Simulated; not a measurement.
Computed results, one entry a study.

### TePtS monolayer, Janus: phonons and vibrational spectra

The cell holds 3 atoms: 1 Pt, 1 S and 1 Te. Cell: a = 3.732 Å, b = 3.732 Å, c = 30.000 Å, α = 90.0°, β = 90.0°, γ = 120.0°. Vacuum lies along c.

```xyz
3
Lattice="3.7318 0.0000 0.0000 -1.8659 3.2319 0.0000 0.0000 0.0000 30.0000" Properties=species:S:1:pos:R:3
Pt    0.0000    0.0000   10.0539
S     0.0000    2.1546   11.2202
Te    1.8659    1.0773    8.6260
```

- method: DFT LDA, scalar-relativistic, plane waves, PAW; PAW set soft_1
- program: unnamed code
- settings of one run: cutoff 420 eV, 12×12×1 k-mesh, 6×6×1 q-mesh, fixed occupations, PAW set soft 1
- cost: 2 runs, 57 min in all on 4 threads of Arm Neoverse N1, shared host (the runs of this entry)
- notes: Values taken over the cell’s volume include its vacuum. The program’s warnings: phonon interpolation lacks quadrupole term and vibrations at or below zero. In a sheet or slab the interpolated bending branch near Γ is rough, since the rotational sum rule isn’t imposed. The program warns that the interpolation holds no quadrupole term, so branches close to Γ can be off in this crystal. Spin-orbit coupling is left out, which can matter for the heavy elements here. The PAW files were made for PBE and serve the other functionals too. The starting cell was built on a prototype and not taken from a measurement. These are harmonic frequencies at zero temperature: anharmonic shifts, linewidths and thermal expansion are left out.
- space group (within 0.01 Å): P3m1
- area per atom: 4.02 Å²
- gap on the k-mesh: 0.853 eV
- highest optical mode at the zone centre (no LO-TO term): 301 cm⁻¹
- lowest optical zone-centre mode: 177 cm⁻¹
- largest Born charge (third of the trace): 1.37 e
- lowest mode on the q mesh (acoustic modes at Γ apart): 17.4 cm⁻¹
- highest frequency on the path or at a solved wavevector: 301 cm⁻¹
- zero-point energy per atom: 33.3 meV
- heat capacity at 300 K: 23.2 J/(mol atoms K)
- vibrational entropy at 300 K: 33.8 J/(mol atoms K)
- imaginary modes on the 6×6×1 q mesh: none

The structure is a minimum as far as tested: no mode is imaginary at the 7 irreducible wavevectors of the 6×6×1 mesh, and the softest away from the acoustic zeros lies at 17 cm⁻¹. Without the field, the optical modes at Γ span 177 to 301 cm⁻¹.

[Logs are printed without paths, hosts, clocks, repeated set-up lines and the standing remarks that a program may print on its own settings, such as how far it seeks lower states.]

[Hosts, paths, dates, database ids (printed as entryN), source tags and the programs' standing remarks are cut or masked in the printed files.]
